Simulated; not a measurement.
## The Ti2NCl2 MXene monolayer under a gate

The cell holds 5 atoms: 2 Cl, 2 Ti and 1 N. Its edges and angles: a = 3.201 Å, b = 3.201 Å, c = 41.291 Å, α = 90.0°, β = 90.0°, γ = 120.0°. Vacuum lies along c.

| Property | Result |
| --- | --- |
| method | plane-wave DFT, PBE-D3(BJ), built-in PAW (and 1 further level or step) |
| program | unnamed code |
| settings of one run | cutoff 420 eV, 42×42×1 k-mesh, Fermi-Dirac occupations, smearing width 0.05 eV, 1 layers, stack Ti2NCl2 MXene monolayer, gates one, above, added electrons 0, PAW set soft 2, distance from the layer to a gate 4.5 Å |
| cost | 9 runs, 12 min in all on 4 threads of Arm Neoverse V1, shared host (the runs of this entry) |
| notes | The program’s warnings: xc potential rough in thin density. The first relaxation ran with spin and lost its moment, and the later runs have none; other magnetic states were not tried. The MXene’s terminations sit over the metal atoms of its far layer; the site over carbon or nitrogen, which some compounds prefer, was not run. |
| gap with uncharged gates | none |
| gate voltage at 15×10¹³ holes per cm² | -10.59 V |
| gate voltage at 15×10¹³ electrons per cm² | +10.10 V |
| total capacitance near 11.5×10¹³ holes per cm² | 2.25 µF/cm² |

Putting 15×10¹³ holes per cm² on the layer takes -10.59 V on the gate; how far the Fermi level moves against the bands is taken for single layers without spin and with an even electron count alone. Plates 4.5 Å apart would give 1.97 µF/cm² in vacuum; the computed total runs from 2.3 to 2.43 µF/cm². A value over that of the plates means that the screening charge has its centre outside the outer atoms; a low density of states works the other way.

[Hosts, paths, dates, database ids (printed as entryN), source tags and the programs' standing remarks are cut or masked in the printed files.]

[Maps of the electrostatic potential energy from the program leave out the sawtooth potential of an applied field or a dipole correction, so their vacuum need not be flat; planar profiles and work functions include it.]
